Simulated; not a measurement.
# NbSiAg in the AlB2 type: lattice stability ahead of a resistivity run

The plan: relax NbSiAg in the AlB2 type, check its phonons, and, if the lattice is stable, compute its Eliashberg function and ρ(T).

Program: an electronic-structure code. Level of theory: DFT PBE, scalar-relativistic, plane waves, PAW; PAW set soft_1. Results are calculated unless marked as measured.

Report form: the programs' logs are mostly left out.

The structure was built from a prototype and need not be the compound's stable phase.

### 1. Starting point

Symmetry: P-6m2, No. 187, hexagonal system. The conventional cell has a = 3.927 Å, b = 3.927 Å, c = 4.123 Å, α = 90.00°, β = 90.00°, γ = 120.00°. Nearest to Nb lie 6 Si at 3.06 Å and 6 Ag at 3.06 Å. Nearest to Si lie 3 Ag at 2.27 Å and 6 Nb at 3.06 Å. Ag has 3 Si at 2.27 Å and 6 Nb at 3.06 Å nearest. Farther neighbours are not listed.

### 2. A first look on a coarse mesh

A single point on a coarse mesh shows the starting pressure, whether the crystal is a metal and what a step costs.

The input, input.yaml:

```yaml
crystal:
  lattice:
    - [3.92711, 0.0, 0.0]
    - [-1.96355, 3.40098, 0.0]
    - [0.0, 0.0, 4.12346]
  atoms:
    - { symbol: Nb, position: [0.0, 0.0, 0.0] }
    - { symbol: Si, position: [0.33333333, 0.66666667, 0.5] }
    - { symbol: Ag, position: [0.66666667, 0.33333333, 0.5] }
kpoints:
  mp_grid: { grid: [6, 6, 4] }
hamiltonian:
  xc: pbe
  pseudopotentials: { kind: paw, paw: { folder: soft_1 } }
scf:
  occupations: { method: gaussian, width: 0.1 }
output:
  forces: true
  stress: true
  eigenvalues: true
```

Run with:

```bash
$ dft run input.yaml --threads 4 --pin off --max-ram 12288MiB --backend cpu --events-out ev --progress --plain --runs-dir out
```

It took 0.79 s on 4 threads of Arm Neoverse V2, shared host; peak memory 0.34 GiB.

This step gave:

```yaml
gap_by_band_count: 9.74e-12 eV
pressure: -3.572 GPa
volume_per_atom: 18.36 Å³/atom
metallic_on_mesh: yes
gap_on_the_k_mesh: 0 eV
```

The start is at -3.6 GPa on this mesh and has no gap.

### 3. Relaxing cell and atoms

Lattice constant and positions set the bands and the force constants, so the cell is relaxed first.

input.yaml, as its differences from that of step 2:

```diff
@@ -10,3 +10,3 @@
 kpoints:
-  mp_grid: { grid: [6, 6, 4] }
+  mp_grid: { grid: [9, 9, 8] }
 hamiltonian:
@@ -20 +20,6 @@
   eigenvalues: true
+relax:
+  adjacent_minimum: "off"
+  f_tol: 0.005
+  max_steps: 80
+  cell: { stress_tol: 0.05 }
```

The job ended after 25 s (4 threads; peak memory 0.45 GiB).

The steps of the relaxation:

```
step  energy less that of the first step (eV)  largest force component (eV/Å)  pressure (GPa)  volume (Å³)
   1                                   0.0000                          0.0000           -3.60        55.07
   2                                  -0.3597                          0.0000           -2.17        53.30
   3                                  -0.6341                          0.0000           -0.85        51.79
   4                                  -0.8076                          0.0000            0.63        50.45
   5                                  -0.8874                          0.0000            0.99        49.64
   6                                  -0.9540                          0.0000           -0.19        49.52
   7                                  -1.0966                          0.0000            1.79        48.22
   8                                  -1.0895                          0.0000           -1.11        48.83
   9                                  -1.1365                          0.0000           -1.62        49.04
  10                                  -1.1415                          0.0000           -0.18        48.56
  11                                  -1.1416                          0.0000            0.00        48.50
 12*                                  -1.1450                          0.0000            0.12        48.50
  13                                  -1.1451                          0.0000            0.01        48.53
 14*                                  -1.1451                          0.0000            0.01        48.53
```

Relaxation steps marked * repeat the geometry before them on a plane-wave basis chosen anew for their cell, so energy and pressure can jump there. Relaxation step 8 was tried and not accepted.

The run keeps the 12 symmetry operations that it works with, so distortions that break them were not tested.

```
     cell as run  before  after   change
           a (Å)   3.927  4.402  +12.1 %
           b (Å)   3.927  4.402  +12.1 %
           c (Å)   4.123  2.892  -29.9 %
volume (Å³/atom)   18.36  16.18  -11.9 %
```

Final coordinates:

```xyz
3
Lattice="4.4017 0.0000 0.0000 -2.2008 3.8120 0.0000 0.0000 0.0000 2.8923" Properties=species:S:1:pos:R:3 pbc="T T T"
Nb    0.0000    0.0000    0.0000
Si    0.0000    2.5413    1.4462
Ag    2.2008    1.2707    1.4462
```

Numbers from this step:

| Item | Value |
| --- | --- |
| pressure | 0.006299 GPa |
| volume per atom | 16.18 Å³/atom |

The largest force is now zero by symmetry and the largest stress component 0.012 GPa.

### 4. Relaxation

The relaxation is repeated from the new cell as a check.

input.yaml, the sections that differ from step 3:

```yaml
crystal:
  lattice:
    - [4.4016958398, -3.2356e-06, 0.0]
    - [-2.2008451178, 3.8119820348, 0.0]
    - [0.0, 0.0, 2.8923322712]
  atoms:
    - { symbol: Nb, position: [0.0, 0.0, 0.0] }
    - { symbol: Si, position: [0.3333333333, 0.6666666667, 0.5] }
    - { symbol: Ag, position: [0.6666666667, 0.3333333333, 0.5] }
kpoints:
  mp_grid: { grid: [9, 9, 10] }
# hamiltonian, scf, output, relax: as in step 3
```

Wall time 8 s (4 threads); peak memory 0.44 GiB; 30 s of CPU time.

Relaxation path:

```
step  energy less that of the first step (eV)  largest force component (eV/Å)  pressure (GPa)  volume (Å³)
   1                                   0.0000                          0.0000           -0.09        48.53
   2                                  -0.0001                          0.0000           -0.03        48.52
   3                                  -0.0001                          0.0000            0.04        48.49
   4                                  -0.0001                          0.0000            0.04        48.49
```

The log counts 1 steps on a newly chosen plane-wave basis, not all of them marked here; energy and pressure can jump at such steps.

```
conventional cell, symmetrised  before  after  change
                         a (Å)   4.402  4.397  -0.1 %
                         b (Å)   4.402  4.397  -0.1 %
                         c (Å)   2.892  2.896  +0.1 %
              volume (Å³/atom)   16.18  16.16  -0.1 %
```

Final coordinates:

```cif
data_structure
_symmetry_space_group_name_H-M 'P 1'
_symmetry_Int_Tables_number 1
_cell_length_a 4.3974
_cell_length_b 4.3974
_cell_length_c 2.8959
_cell_angle_alpha 90.000
_cell_angle_beta 90.000
_cell_angle_gamma 120.000
_cell_volume 48.49
loop_
_atom_site_label
_atom_site_type_symbol
_atom_site_fract_x
_atom_site_fract_y
_atom_site_fract_z
_atom_site_occupancy
Nb1 Nb 0.00000 0.00000 0.00000 1
Si2 Si 0.33333 0.66667 0.50000 1
Ag3 Ag 0.66667 0.33333 0.50000 1
```

This step gave:

| Property | Result |
| --- | --- |
| pressure | 0.03830 GPa |
| volume per atom | 16.16 Å³/atom |

The largest force is now zero by symmetry and the largest stress component 0.042 GPa.

### 5. Tight relaxation

No force is left; the cell is relaxed once more with another smearing and tight thresholds.

input.yaml, the sections that differ from step 4:

```yaml
crystal:
  lattice:
    - [4.3973503483, -3.2324e-06, 0.0]
    - [-2.1986723748, 3.8082187271, 0.0]
    - [0.0, 0.0, 2.8958880691]
  atoms:
    - { symbol: Nb, position: [0.0, 0.0, 0.0] }
    - { symbol: Si, position: [0.3333333333, 0.6666666667, 0.5] }
    - { symbol: Ag, position: [0.6666666667, 0.3333333333, 0.5] }
scf:
  occupations: { method: methfessel_paxton, width: 0.2 }
relax:
  adjacent_minimum: "off"
  f_tol: 0.001
  max_steps: 60
  cell: { stress_tol: 0.01 }
# kpoints, hamiltonian, output: as in step 4
```

It took 7.7 s on 4 threads; peak memory 0.44 GiB; 29 s of CPU time.

Little changed from the start: no atom moved by 0.005 Å and no cell edge by 0.1 %.

Numbers from this step:

* pressure: 6.69e-4 GPa
* volume per atom: 16.17 Å³/atom

The largest force is now zero by symmetry and the largest stress component 0.0016 GPa, small enough for phonons.

### 6. Phonons: q 2×2×2, k 4×4×6

Couplings are defined for a stable lattice alone, so phonons come first.

The input, input.yaml:

```yaml
crystal:
  lattice:
    - [4.3975754902, -3.2326e-06, 0.0]
    - [-2.1987849456, 3.8084137058, 0.0]
    - [0.0, 0.0, 2.8961443733]
  atoms:
    - { symbol: Nb, position: [0.0, 0.0, 0.0] }
    - { symbol: Si, position: [0.3333333333, 0.6666666667, 0.5] }
    - { symbol: Ag, position: [0.6666666667, 0.3333333333, 0.5] }
kpoints:
  mp_grid: { grid: [4, 4, 6] }
hamiltonian:
  xc: pbe
  pseudopotentials: { kind: paw, paw: { folder: soft_1 } }
scf:
  occupations: { method: methfessel_paxton, width: 0.2 }
output:
  eigenvalues: true
phonons:
  method: dfpt
  qmesh: [2, 2, 2]
  temperatures: { t_max: 1000, t_step: 50 }
  qpath:
    path:
      - [[0.0, 0.0, 0.0], [0.5, 0.0, 0.0], [0.33333333, 0.33333333, 0.0], [0.0, 0.0, 0.0], [0.0, 0.0, 0.5], [0.5, 0.0, 0.5], [0.33333333, 0.33333333, 0.5], [0.0, 0.0, 0.5]]
      - [[0.5, 0.0, 0.5], [0.5, 0.0, 0.0]]
      - [[0.33333333, 0.33333333, 0.5], [0.33333333, 0.33333333, 0.0]]
    npoints: 10
```

Elapsed: 28 s, on 4 threads; peak memory 0.49 GiB; 1.8 min of CPU time.

Numbers from this step:

| Quantity | Value |
| --- | --- |
| share of imaginary modes in the plain interpolation between solved wavevectors | 0.0353 |
| highest frequency, solved or plainly interpolated | 309.8 cm⁻¹ |

Solved on the 2×2×2 mesh alone; all other wavevectors are interpolated. The phonon branches at the labelled points (cm⁻¹):

```
    point  branch 1  branch 2  branch 3  branch 4  branch 5  branch 6  branch 7  branch 8  branch 9
        Γ         0         0         0        96       151       188       188       284       284
  halfway       -34        58        91        99       145       172       174       292       293
        M       -56        86       108       108       131       164       178       294       300
  halfway       -42        93       106       107       128       142       199       287       304
        K       -25       102       103       106       123       130       212       282       306
  halfway       -30        67        96        99       143       159       184       289       298
        Γ         0         0         0        96       151       188       188       284       284
  halfway        87        87        99       113       170       181       181       292       292
        A       104       138       138       160       160       169       178       301       301
  halfway        79       120       130       130       162       187       192       298       300
        L       -42       111       122       124       165       195       197       297       300
  halfway       -49        92       117       144       171       192       194       289       307
        H       -57        82       113       158       175       184       193       286       310
  halfway        68       110       124       136       165       188       193       295       303
        A       104       138       138       160       160       169       178       301       301
jump to L       -42       111       122       124       165       195       197       297       300
  halfway        59        69        95       127       163       169       190       296       300
        M       -56        86       108       108       131       164       178       294       300
jump to H       -57        82       113       158       175       184       193       286       310
  halfway        39        86       102       108       161       168       202       284       308
        K       -25       102       103       106       123       130       212       282       306
```

Lowest modes at the softest wavevector of the mesh. The modes at q = (0.000, 0.500, 0.000) (shares of kinetic energy by element, %) (negative means imaginary):

```
mode  frequency (cm⁻¹)  Nb %  Si %  Ag %
   1             -55.5    42     6    52
   2              85.9    24    21    56
   3             107.9     0    71    29
   4             108.2    60     2    37
   5             131.2    76     9    15
   6             164.3    53    22    25
```

Displacements in mode 1 (-55.5 cm⁻¹), the largest set to 1, in the home cell:
```
Nb1 0.98 0.00 0.00
Si2 0.65 0.00 0.00
Ag3 1.00 0.00 0.00
```

Displacements in mode 4 (108.2 cm⁻¹), the largest set to 1, in the home cell:
```
Nb1  0.00  1.00  0.00
Si2  0.00  0.35  0.00
Ag3  0.00 -0.73  0.00
```

Among the solved wavevectors the lowest mode, translations apart, is -55.5 cm⁻¹, imaginary.

### 7. Phonons: q 3×3×2, k 6×6×8

An imaginary mode on so few k-points may come from the sampling, so the phonons are repeated with another q and k mesh.

input.yaml, as its differences from that of step 6:

```diff
@@ -10,3 +10,3 @@
 kpoints:
-  mp_grid: { grid: [4, 4, 6] }
+  mp_grid: { grid: [6, 6, 8] }
 hamiltonian:
@@ -20,3 +20,3 @@
   method: dfpt
-  qmesh: [2, 2, 2]
+  qmesh: [3, 3, 2]
   temperatures: { t_max: 1000, t_step: 50 }
```

Wall time 2.1 min (4 threads); peak memory 0.77 GiB; 8.1 min of CPU time.

Numbers from this step:

```
share of imaginary modes in the plain interpolation between solved wavevectors : 0.0218
highest frequency, solved or plainly interpolated                              : 315.2 cm⁻¹
```

Solved on the 3×3×2 mesh alone; all other wavevectors are interpolated. Phonon branches along the path, in cm⁻¹:

```
    point  branch 1  branch 2  branch 3  branch 4  branch 5  branch 6  branch 7  branch 8  branch 9
        Γ         0         0         0        99       143       186       186       293       293
  halfway       -18        62        88       102       139       174       177       294       300
        M       -22        84       103       109       132       164       175       294       305
  halfway        32        90        98       108       128       132       200       291       305
        K        59        95        96       105       110       122       212       288       306
  halfway        13        70        91       102       138       161       186       294       301
        Γ         0         0         0        99       143       186       186       293       293
  halfway        91        92        92       118       172       184       184       299       299
        A        83       137       137       170       176       176       194       305       305
  halfway        68       119       131       131       172       192       205       302       308
        L       -57       113       124       129       161       190       205       300       308
  halfway       -52       101       103       142       172       187       200       293       313
        H       -38        67        98       156       180       183       193       289       315
  halfway        61       113       122       135       172       192       205       299       310
        A        83       137       137       170       176       176       194       305       305
jump to L       -57       113       124       129       161       190       205       300       308
  halfway        39        79       101       127       165       167       190       297       307
        M       -22        84       103       109       132       164       175       294       305
jump to H       -38        67        98       156       180       183       193       289       315
  halfway        38        69        93       127       154       164       202       289       310
        K        59        95        96       105       110       122       212       288       306
```

Lowest modes at the softest wavevector of the mesh. The modes at q = (0.333, 0.333, 0.500) (shares of kinetic energy by element, %) (negative means imaginary):

```
mode  frequency (cm⁻¹)  Nb %  Si %  Ag %
   1             -37.7    23    77     0
   2              67.3    63     0    37
   3              98.5    13     8    78
   4             156.2     0     0   100
   5             179.6    37     0    63
   6             182.6    77    23     0
```

Displacements in mode 1 (-37.7 cm⁻¹), the largest set to 1, in the home cell (x, y, z of the real part, then of the imaginary part):
```
Nb1  0.00 -0.21  0.00  0.21  0.00  0.00
Si2  0.00  0.00 -1.00  0.00  0.00  0.00
Ag3  0.00  0.00  0.00  0.00  0.00  0.00
```

Displacements in mode 6 (182.6 cm⁻¹), the largest set to 1, in the home cell (x, y, z of the real part, then of the imaginary part):
```
Nb1  0.00 -0.71  0.00  0.71  0.00  0.00
Si2  0.00  0.00  1.00  0.00  0.00  0.00
Ag3  0.00  0.00  0.00  0.00  0.00  0.00
```

The modes has structure finer than the step of the table below, so its rows give means over 10 cm⁻¹, whole bins alone (the curve runs from -65.4 to 335 cm⁻¹). Peaks (cm⁻¹: height): Ag 100.6: 0.0352, 125.8: 0.034, 183.6: 0.0208, 306.9: 0.0135; Nb 75.5: 0.0128, 138.4: 0.0185, 183.6: 0.0433; Si 100.6: 0.0279, 296.8: 0.0891.

Phonopy on the run's constants, 15x15x19 mesh, Gaussian sigma 2.9 cm⁻¹. Table of modes by wavenumber; means over each step; values in 1/cm⁻¹/cell:

```
wavenumber (cm⁻¹)       Ag       Nb       Si
              -60   2.9e-5   1.3e-4   2.3e-4
              -50   2.1e-4   9.3e-4  0.00173
              -40   2.9e-4  0.00147  0.00300
              -30   2.5e-4  0.00107  0.00214
              -20   9.2e-4  0.00143  0.00180
              -10  0.00119  0.00138  0.00122
                0   2.7e-4   2.6e-4   1.5e-4
               10  0.00181  0.00188  0.00132
               20  0.00231  0.00228  0.00142
               30  0.00361  0.00380  0.00290
               40  0.00568  0.00598  0.00471
               50  0.00757  0.00771  0.00589
               60  0.00641  0.00655  0.00540
               70   0.0116   0.0106  0.00554
               80   0.0137  0.00972  0.00652
               90   0.0140  0.00735  0.00617
              100   0.0314   0.0114   0.0232
              110   0.0295   0.0112   0.0139
              120   0.0293   0.0104  0.00565
              130   0.0284   0.0147  0.00567
              140   0.0137   0.0176  0.00426
              150  0.00737   0.0140  0.00240
              160  0.00716   0.0181  0.00260
              170   0.0120   0.0346  0.00381
              180   0.0164   0.0385  0.00555
              190   0.0180   0.0331  0.00558
              200   0.0127   0.0247  0.00260
              210  0.00289  0.00506   4.0e-4
              220   4.4e-5   4.4e-5   1.3e-6
              230        0        0        0
              240        0        0        0
              250        0        0        0
              260        0        0        0
              270        0        0        0
              280   1.7e-5   2.4e-5   9.9e-4
              290  0.00272  0.00101   0.0451
              300  0.00967  0.00173   0.0775
              310  0.00865  0.00127   0.0477
              320   5.0e-4   1.2e-4  0.00279
```

[end of part 1 of 2]

[Logs are printed without paths, hosts, clocks, repeated set-up lines and the standing remarks that a program may print on its own settings, such as how far it seeks lower states.]

[Hosts, paths, dates, database ids (printed as entryN), source tags and the programs' standing remarks are cut or masked in the printed files.]
